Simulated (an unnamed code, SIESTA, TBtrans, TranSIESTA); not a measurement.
# Green-function transport: 2 layers of Pd in Pt(100), on the host's in-plane sites, part 3 of 4

Which level of theory is enough for the transmission of 2 layers of Pd in Pt(100), on the host's in-plane sites? The current runs along the third cell vector; the first and last atoms are layers of the leads.

SIESTA 5.4.2, TranSIESTA 5.4.2, TBtrans 5.4.2 and the unnamed code; PBE, numerical atomic orbitals (DZP), PseudoDojo norm-conserving files converted to PSML; other levels are named step by step (the session's first sound run).

So far, transmission at the Fermi level: step 4 (transmission at zero bias, case PBE, DZP) 1.67; step 5 (unnamed code, PBE, case plane waves) 1.69. Also open channels of the lead: step 4 2.13.

In doubt: a PseudoDojo file used here is known to give poor structures and forces, which bears on pressures, cells, forces and phonons.

## (6) Self-consistent junction, 0 V, case two zetas on s and p semicore shells

This step: PBE, numerical atomic orbitals (DZP), PseudoDojo norm-conserving files converted to PSML; open system by non-equilibrium Green functions (TranSIESTA 5.4.2).

Changed here: two zetas on s and p semicore shells. A second zeta on the semicore shells lowers the energy and can shift d bands. The electrode was run again at this level first.

Contents of DEV.fdf:

```
SystemLabel DEV
NumberOfAtoms 14
NumberOfSpecies 2
%block ChemicalSpeciesLabel
  1 78 Pt
  2 46 Pd
%endblock ChemicalSpeciesLabel
LatticeConstant 1.0 Ang
%block LatticeVectors
  2.807214 0.000000 0.000000
  0.000000 2.807214 0.000000
  0.000000 0.000000 27.700678
%endblock LatticeVectors
AtomicCoordinatesFormat Ang
%block AtomicCoordinatesAndAtomicSpecies
  0.000000 0.000000 0.992500 1
  1.403607 1.403607 2.977500 1
  0.000000 0.000000 4.962500 1
  1.403607 1.403607 6.947500 1
  0.000000 0.000000 8.932500 1
  1.403607 1.403607 10.917500 1
  0.000000 0.000000 12.880170 2
  1.403607 1.403607 14.820509 2
  0.000000 0.000000 16.783178 1
  1.403607 1.403607 18.768178 1
  0.000000 0.000000 20.753178 1
  1.403607 1.403607 22.738178 1
  0.000000 0.000000 24.723178 1
  1.403607 1.403607 26.708178 1
%endblock AtomicCoordinatesAndAtomicSpecies
XC.Functional GGA
XC.Authors PBE
PAO.BasisSize DZP
PAO.EnergyShift 0.01 Ry
PAO.SplitNorm 0.15
Mesh.Cutoff 300 Ry
ElectronicTemperature 300 K
Spin non-polarized
MaxSCFIterations 200
SCF.MustConverge true
SCF.DM.Tolerance 0.002
SCF.H.Tolerance 0.03 eV
TS.SCF.DM.Tolerance 0.0001
TS.SCF.H.Tolerance 2.205e-04 Ry
SCF.Mixer.Method Pulay
SCF.Mixer.Weight 0.05
SCF.Mixer.History 10
WriteMullikenPop 1
%block PAO.Basis
Pt 4
  n=5 0 2
    0.0 0.0
  n=6 0 2 P 1
    0.0 0.0
  n=5 1 2
    0.0 0.0
  n=5 2 2
    0.0 0.0
Pd 4
  n=4 0 2
    0.0 0.0
  n=5 0 2 P 1
    0.0 0.0
  n=4 1 2
    0.0 0.0
  n=4 2 2
    0.0 0.0
%endblock PAO.Basis
%block kgrid.MonkhorstPack
  10 0 0 0.0
  0 10 0 0.0
  0 0 2 0.0
%endblock kgrid.MonkhorstPack
%block TS.Elecs
  Left
  Right
%endblock TS.Elecs
%block TS.Elec.Left
  HS ELEC.TSHS
  DM-init bulk
  chemical-potential Left
  semi-inf-direction -A3
  electrode-position 1
  bulk true
  Eta 0.0001 eV
  Out-of-core true
  tbt.Out-of-core false
%endblock TS.Elec.Left
%block TS.Elec.Right
  HS ELEC.TSHS
  DM-init bulk
  chemical-potential Right
  semi-inf-direction +A3
  electrode-position end -1
  bulk true
  Eta 0.0001 eV
  Out-of-core true
  tbt.Out-of-core false
%endblock TS.Elec.Right
%block TS.ChemPots
  Left
  Right
%endblock TS.ChemPots
%block TS.ChemPot.Left
  mu V/2
  contour.eq
    begin
      C-Left
      T-Left
    end
%endblock TS.ChemPot.Left
%block TS.Contour.C-Left
  part circle
  from -120.0 eV + V/2 to -10 kT + V/2
  points 40
  method g-legendre
%endblock TS.Contour.C-Left
%block TS.Contour.T-Left
  part tail
  from prev to inf
  points 10
  method g-fermi
%endblock TS.Contour.T-Left
%block TS.ChemPot.Right
  mu -V/2
  contour.eq
    begin
      C-Right
      T-Right
    end
%endblock TS.ChemPot.Right
%block TS.Contour.C-Right
  part circle
  from -120.0 eV - V/2 to -10 kT - V/2
  points 40
  method g-legendre
%endblock TS.Contour.C-Right
%block TS.Contour.T-Right
  part tail
  from prev to inf
  points 10
  method g-fermi
%endblock TS.Contour.T-Right
TS.Elecs.Neglect.Principal true
TS.Contours.Eq.Pole 2.5 eV
%block TS.Contours.nEq
  neq
%endblock TS.Contours.nEq
%block TS.Contour.nEq.neq
  part line
  from -|V|/2 - 5 kT to |V|/2 + 5 kT
  delta 0.02 eV
  method mid-rule
%endblock TS.Contour.nEq.neq
Diag.ParallelOverK true
SaveElectrostaticPotential true
DM.UseSaveDM true
SolutionMethod transiesta
TS.Voltage 0 eV
TS.SCF.dQ.Converge false
TS.Contours.nEq.Eta 0.005 eV
```

Command:

```bash
> OMP_NUM_THREADS=1 mpirun -n 4 siesta DEV.fdf > semicore.scf0.out
```

Output:

```text
[...]
initatomlists: Number of atoms, orbitals, and projectors:     14   322   420
siesta: k-grid: Number of k-points = 116
ts: Voltage                                         =    0.0000 Volts
Attempting to read DM, EDM from TSDE file... Failed...
Attempting to read DM from file... Failed...
InitMesh: MESH = 30 x 30 x 300 = 270000
[...]
iscf     Eharris(eV)        E_KS(eV)     FreeEng(eV)     dDmax    Ef(eV) dHmax(eV)
[...]
ts-scf:   28   -59853.793384   -59853.804696   -59853.804696  0.000201 -2.670305  0.011045
[...]
ts-scf:   30   -59853.833360   -59853.822545   -59853.822545  0.000372 -2.670305  0.005448
ts-q:   107.443    71.445     0.556    71.445     0.556  0.597E-04
ts-scf:   31   -59853.828340   -59853.825436   -59853.825436  0.000026 -2.670305  0.001544
[...]
SCF Convergence by DM+H criterion
max |DM_out - DM_in|         :     0.0000256790
max |H_out - H_in|      (eV) :     0.0015438704
     Q(TS) - Q(dev)          :     0.0000597069
SCF cycle converged after 31 iterations
Total charge                  [Q]  :    252.00006
Excess charge                [dQ]  :  5.97069E-05
siesta:         Total =  -50004.145958
siesta:         Fermi =      -2.670305
Job completed
```

The open region is not held to a fixed charge; it ends 6.0e-5 electron over neutrality, which is small.

## (7) T(E) at 0 V, case two zetas on s and p semicore shells

This step: PBE, numerical atomic orbitals (DZP), PseudoDojo norm-conserving files converted to PSML; open system by non-equilibrium Green functions (TBtrans 5.4.2).

Contents of TBT.fdf:

```
TS.Voltage 0 eV
%block TBT.k
  18 0 0 0.0
  0 18 0 0.0
  0 0 1 0.0
%endblock TBT.k
%block TBT.Contour.line
  from -1.02 eV to 1.02 eV
  delta 0.04 eV
  method mid-rule
%endblock TBT.Contour.line
TBT.T.Bulk true
TBT.DOS.Gf true
TBT.T.Eig 0
TBT.Elecs.Eta 0.0001 eV
%include DEV.fdf
```

Command:

```bash
> OMP_NUM_THREADS=1 mpirun -n 4 tbtrans TBT.fdf > semicore.tbt0.out
```

Output:

```text
[set-up: chosen lines alone; mixer, timer, moment and ruler lines and repeats of a warning are left out throughout]
                           *  WELCOME TO TBtrans  *
reinit: Reading from file TBT.fdf
reinit: System Label: DEV
tbt: Number of transport k-points = 164
tbt: Electronic temperature (reference)             =  300.0000 K
tbt: No applied bias
tbt:           >> Electrodes <<
tbt: >> Left
tbt:   Chemical shift                               =    0.000000 eV
tbt:   Electronic temperature                       =  300.000000 K
[...]
tbt:   Electronic temperature                       =  300.000000 K
tbt:   Electrode self-energy imaginary Eta          =  0.1000E-03 eV
ts:              >> TBtrans contour <<
 Left principal cell is perfect!
 Right principal cell is perfect!
Region (6): [A]-device
  [ 5 -- 10 ]
  [ 1 -- 4 ]
  [ 5 -- 8 ]
  [ 11 -- 14 ]
  [ 7 -- 10 ]
Region (3): [TRI] device region
tbt: Estimated file size of DEV.TBT.nc: 10.380 MB
[...]
Currents (ensure entire Fermi function window):
Left -> Right, V [V] / I [A]:  0.00000     V /  0.00000     A
Left -> Right, V [V] / P [W]:  0.00000     V /  0.00000     W
```

One spin. Table of transmission by energy, zero at the Fermi level:

```
energy (eV)  transmission
     -1.000          1.75
     -0.960          1.79
     -0.880          1.75
     -0.840          1.70
     -0.800          1.74
     -0.720          1.79
     -0.680          1.78
     -0.640          1.80
     -0.560          1.96
     -0.520          2.02
     -0.440          2.13
     -0.400          2.11
     -0.360          2.01
     -0.280          2.10
     -0.240          2.22
     -0.200          2.19
     -0.160          2.22
     -0.120          1.99
     -0.080          1.94
     -0.040          1.87
      0.000          1.71
      0.040          1.55
      0.080          1.49
      0.120          1.34
      0.200          1.10
      0.240         0.976
      0.280         0.901
      0.360         0.934
      0.400         0.801
      0.440         0.764
      0.520         0.720
      0.560         0.720
      0.640         0.720
      0.680         0.719
      0.720         0.719
      0.800         0.734
      0.840         0.740
      0.880         0.744
      0.960         0.763
      1.000         0.760
```

The conductance is 1.71 G0, 1.6 % over that of the case PBE, DZP. By hand: Mott's formula S = −(π²k²T/3e) d ln T/dE has the factor 7.33 µV/K × eV at 300 K; T(−0.05 eV) = 1.886 and T(+0.05 eV) = 1.533 give a slope of -2.07 per eV and S ≈ 15.2 µV/K, against 13.6 from the full integral. Per area that is a resistance of 6.0e-4 Ω µm², or 0.123 fΩ m² once the contact resistance of the lead's 2.152 channels (thermal mean) is taken off.

## (8) The junction at zero bias, case energy shift 0.02 Ry

This step: PBE, numerical atomic orbitals (DZP), PseudoDojo norm-conserving files converted to PSML; open system by non-equilibrium Green functions (TranSIESTA 5.4.2).

Changed here: energy shift 0.02 Ry. The energy shift sets how far the orbitals reach: a smaller one gives longer tails, which matter for tunnelling. The electrode was run again at this level first.

DEV.fdf, as its differences from that of step 6:

```diff
@@ -33,3 +33,3 @@
 PAO.BasisSize DZP
-PAO.EnergyShift 0.01 Ry
+PAO.EnergyShift 0.02 Ry
 PAO.SplitNorm 0.15
@@ -48,22 +48,2 @@
 WriteMullikenPop 1
-%block PAO.Basis
-Pt 4
-  n=5 0 2
-    0.0 0.0
-  n=6 0 2 P 1
-    0.0 0.0
-  n=5 1 2
-    0.0 0.0
-  n=5 2 2
-    0.0 0.0
-Pd 4
-  n=4 0 2
-    0.0 0.0
-  n=5 0 2 P 1
-    0.0 0.0
-  n=4 1 2
-    0.0 0.0
-  n=4 2 2
-    0.0 0.0
-%endblock PAO.Basis
 %block kgrid.MonkhorstPack
```

Command:

```bash
> OMP_NUM_THREADS=1 mpirun -n 4 siesta DEV.fdf > short.scf0.out
```

Output:

```text
[...]
initatomlists: Number of atoms, orbitals, and projectors:     14   266   420
siesta: k-grid: Number of k-points = 116
ts: Voltage                                         =    0.0000 Volts
Attempting to read DM, EDM from TSDE file... Failed...
Attempting to read DM from file... Failed...
InitMesh: MESH = 30 x 30 x 300 = 270000
[...]
iscf     Eharris(eV)        E_KS(eV)     FreeEng(eV)     dDmax    Ef(eV) dHmax(eV)
[...]
ts-scf:   11   -59805.418705   -59805.418664   -59805.418664  0.000013 -1.770939  0.015221
[...]
ts-scf:   13   -59805.414350   -59805.416202   -59805.416202  0.000119 -1.770939  0.000667
ts-q:   107.262    71.266     0.736    71.266     0.736  0.293E-03
ts-scf:   14   -59805.416200   -59805.416199   -59805.416199  0.000001 -1.770939  0.000266
[...]
SCF Convergence by DM+H criterion
max |DM_out - DM_in|         :     0.0000013130
max |H_out - H_in|      (eV) :     0.0002664634
     Q(TS) - Q(dev)          :     0.0002925825
SCF cycle converged after 14 iterations
Total charge                  [Q]  :    252.00029
Excess charge                [dQ]  :  2.92582E-04
siesta:         Total =  -49988.659003
siesta:         Fermi =      -1.770939
Job completed
```

The open region is not held to a fixed charge; it ends 2.9e-4 electron over neutrality, which is small.

## (9) Transmission at zero bias, case energy shift 0.02 Ry

This step: PBE, numerical atomic orbitals (DZP), PseudoDojo norm-conserving files converted to PSML; open system by non-equilibrium Green functions (TBtrans 5.4.2).

TBT.fdf is that of step 7.

Command:

```bash
> OMP_NUM_THREADS=1 mpirun -n 4 tbtrans TBT.fdf > short.tbt0.out
```

Output:

```text
[set-up: chosen lines alone; mixer, timer, moment and ruler lines and repeats of a warning are left out throughout]
                           *  WELCOME TO TBtrans  *
reinit: Reading from file TBT.fdf
reinit: System Label: DEV
tbt: Number of transport k-points = 164
tbt: Electronic temperature (reference)             =  300.0000 K
tbt: No applied bias
tbt:           >> Electrodes <<
tbt: >> Left
tbt:   Chemical shift                               =    0.000000 eV
tbt:   Electronic temperature                       =  300.000000 K
[...]
tbt:   Chemical shift                               =    0.000000 eV
tbt:   Electronic temperature                       =  300.000000 K
tbt:   Electrode self-energy imaginary Eta          =  0.1000E-03 eV
ts:              >> TBtrans contour <<
 Left principal cell is perfect!
 Right principal cell is perfect!
Region (6): [A]-device
  [ 5 -- 10 ]
  [ 1 -- 4 ]
  [ 5 -- 8 ]
  [ 11 -- 14 ]
  [ 7 -- 10 ]
Region (3): [TRI] device region
tbt: Estimated file size of DEV.TBT.nc: 8.592 MB
[...]
Currents (ensure entire Fermi function window):
Left -> Right, V [V] / I [A]:  0.00000     V /  0.00000     A
Left -> Right, V [V] / P [W]:  0.00000     V /  0.00000     W
```

One spin. The transmission by energy, zero at the Fermi level:

```
energy (eV)  transmission
     -1.000          1.74
     -0.920          1.81
     -0.880          1.78
     -0.800          1.73
     -0.720          1.79
     -0.640          1.77
     -0.600          1.84
     -0.520          2.00
     -0.440          2.11
     -0.360          2.03
     -0.320          2.01
     -0.240          2.21
     -0.160          2.14
     -0.120          1.97
     -0.040          1.83
      0.000          1.67
      0.040          1.53
      0.120          1.34
      0.160          1.15
      0.240         0.957
      0.320         0.918
      0.360         0.924
      0.440         0.720
      0.520         0.723
      0.600         0.723
      0.640         0.723
      0.720         0.722
      0.800         0.735
      0.880         0.746
      0.920         0.752
      1.000         0.772
```

The conductance is 1.68 G0, within 0.5 % of that of the case PBE, DZP. By hand: Mott's formula S = −(π²k²T/3e) d ln T/dE has the factor 7.33 µV/K × eV at 300 K; T(−0.05 eV) = 1.852 and T(+0.05 eV) = 1.519 give a slope of -1.98 per eV and S ≈ 14.5 µV/K, against 13.2 from the full integral. Per area that is a resistance of 6.1e-4 Ω µm², or 0.126 fΩ m² once the contact resistance of the lead's 2.116 channels (thermal mean) is taken off.

## (10) The junction at zero bias, case basis SZ

This step: PBE, numerical atomic orbitals (SZ), PseudoDojo norm-conserving files converted to PSML; open system by non-equilibrium Green functions (TranSIESTA 5.4.2).

Changed here: basis SZ. A smaller basis is cheaper as a rule and a larger one more complete; the conductance shows what that is worth. The electrode was run again at this level first.

DEV.fdf, as its differences from that of step 8:

```diff
@@ -32,4 +32,4 @@
 XC.Authors PBE
-PAO.BasisSize DZP
-PAO.EnergyShift 0.02 Ry
+PAO.BasisSize SZ
+PAO.EnergyShift 0.01 Ry
 PAO.SplitNorm 0.15
```

Command:

```bash
> OMP_NUM_THREADS=1 mpirun -n 4 siesta DEV.fdf > sz.scf0.out
```

Output:

```text
[...]
initatomlists: Number of atoms, orbitals, and projectors:     14   140   420
siesta: k-grid: Number of k-points = 116
ts: Voltage                                         =    0.0000 Volts
Attempting to read DM, EDM from TSDE file... Failed...
Attempting to read DM from file... Failed...
InitMesh: MESH = 30 x 30 x 300 = 270000
[...]
iscf     Eharris(eV)        E_KS(eV)     FreeEng(eV)     dDmax    Ef(eV) dHmax(eV)
[...]
ts-scf:   12   -60166.479874   -60166.479911   -60166.479911  0.000036  0.159709  0.008499
[...]
ts-scf:   14   -60166.480841   -60166.480450   -60166.480450  0.000092  0.159709  0.003340
ts-q:   107.830    71.841     0.164    71.841     0.164 -0.142E-02
ts-scf:   15   -60166.481018   -60166.480745   -60166.480745  0.000081  0.159709  0.001465
[...]
SCF Convergence by DM+H criterion
max |DM_out - DM_in|         :     0.0000806545
max |H_out - H_in|      (eV) :     0.0014652750
     Q(TS) - Q(dev)          :    -0.0014223274
SCF cycle converged after 15 iterations
Total charge                  [Q]  :    251.99858
Excess charge                [dQ]  : -1.42233E-03
siesta:         Total =  -49954.978363
siesta:         Fermi =       0.159709
Job completed
```

The open region is not held to a fixed charge; it ends 0.0014 electron under neutrality, which is small.

## (11) T(E) at 0 V, case basis SZ

This step: PBE, numerical atomic orbitals (SZ), PseudoDojo norm-conserving files converted to PSML; open system by non-equilibrium Green functions (TBtrans 5.4.2).

TBT.fdf is that of step 9.

Command:

```bash
> OMP_NUM_THREADS=1 mpirun -n 4 tbtrans TBT.fdf > sz.tbt0.out
```

Output:

```text
[set-up: chosen lines alone; mixer, timer, moment and ruler lines and repeats of a warning are left out throughout]
                           *  WELCOME TO TBtrans  *
reinit: Reading from file TBT.fdf
reinit: System Label: DEV
tbt: Number of transport k-points = 164
tbt: Electronic temperature (reference)             =  300.0000 K
tbt: No applied bias
tbt:           >> Electrodes <<
tbt: >> Left
tbt:   Chemical shift                               =    0.000000 eV
tbt:   Electronic temperature                       =  300.000000 K
[...]
tbt:   Chemical shift                               =    0.000000 eV
tbt:   Electronic temperature                       =  300.000000 K
tbt:   Electrode self-energy imaginary Eta          =  0.1000E-03 eV
ts:              >> TBtrans contour <<
 Left principal cell is perfect!
 Right principal cell is perfect!
Region (6): [A]-device
  [ 5 -- 10 ]
  [ 1 -- 4 ]
  [ 5 -- 8 ]
  [ 11 -- 14 ]
  [ 7 -- 10 ]
Region (3): [TRI] device region
tbt: Estimated file size of DEV.TBT.nc: 4.572 MB
[...]
Currents (ensure entire Fermi function window):
Left -> Right, V [V] / I [A]:  0.00000     V /  0.00000     A
Left -> Right, V [V] / P [W]:  0.00000     V /  0.00000     W
```

One spin. Transmission against energy, zero at the Fermi level:

```
energy (eV)  transmission
     -1.000          2.16
     -0.920          2.09
     -0.800          2.17
     -0.720          2.17
     -0.600          2.29
     -0.520          2.33
     -0.440          2.27
     -0.320          2.31
     -0.240          2.32
     -0.160          2.03
     -0.040          1.61
      0.000          1.52
      0.040          1.35
      0.160          1.10
      0.240          1.01
      0.320         0.892
      0.440         0.718
      0.520         0.664
      0.600         0.667
      0.720         0.668
      0.800         0.668
      0.920         0.668
      1.000         0.668
```

The conductance is 1.50 G0, 11 % under that of the case PBE, DZP. Per area that is a resistance of 6.8e-4 Ω µm², or 0.128 fΩ m² once the contact resistance of the lead's 1.850 channels (thermal mean) is taken off.

## (12) Self-consistent junction, 0 V, case basis DZ

This step: PBE, numerical atomic orbitals (DZ), PseudoDojo norm-conserving files converted to PSML; open system by non-equilibrium Green functions (TranSIESTA 5.4.2).

Changed here: basis DZ. A smaller basis is cheaper as a rule and a larger one more complete; the conductance shows what that is worth. The electrode was run again at this level first.

DEV.fdf, as its differences from that of step 10:

```diff
@@ -32,3 +32,3 @@
 XC.Authors PBE
-PAO.BasisSize SZ
+PAO.BasisSize DZ
 PAO.EnergyShift 0.01 Ry
```

Command:

```bash
> OMP_NUM_THREADS=1 mpirun -n 4 siesta DEV.fdf > dz.scf0.out
```

Output:

```text
[...]
initatomlists: Number of atoms, orbitals, and projectors:     14   224   420
siesta: k-grid: Number of k-points = 116
ts: Voltage                                         =    0.0000 Volts
Attempting to read DM, EDM from TSDE file... Failed...
Attempting to read DM from file... Failed...
InitMesh: MESH = 30 x 30 x 300 = 270000
[...]
iscf     Eharris(eV)        E_KS(eV)     FreeEng(eV)     dDmax    Ef(eV) dHmax(eV)
[...]
ts-scf:   11   -59874.772706   -59874.773007   -59874.773007  0.000254 -2.245287  0.024866
[...]
ts-scf:   13   -59874.762676   -59874.773272   -59874.773272  0.000349 -2.245287  0.003549
ts-q:   108.206    72.234    -0.219    72.234    -0.219  0.281E-02
ts-scf:   14   -59874.774066   -59874.773670   -59874.773670  0.000018 -2.245287  0.000204
[...]
SCF Convergence by DM+H criterion
max |DM_out - DM_in|         :     0.0000182238
max |H_out - H_in|      (eV) :     0.0002041433
     Q(TS) - Q(dev)          :     0.0028050216
SCF cycle converged after 14 iterations
Total charge                  [Q]  :    252.00281
Excess charge                [dQ]  :  2.80502E-03
siesta:         Total =  -49987.722680
siesta:         Fermi =      -2.245287
Job completed
```

The open region is not held to a fixed charge; it ends 0.0028 electron over neutrality, which is small.

[end of part 3 of 4]

[Logs are printed without paths, hosts, clocks, repeated set-up lines and the standing remarks that a program may print on its own settings, such as how far it seeks lower states.]

[Hosts, paths, dates, database ids (printed as entryN), source tags and the programs' standing remarks are cut or masked in the printed files.]

[The hand estimate by Mott's formula is printed only where it lies within 25 % of the full integral.]
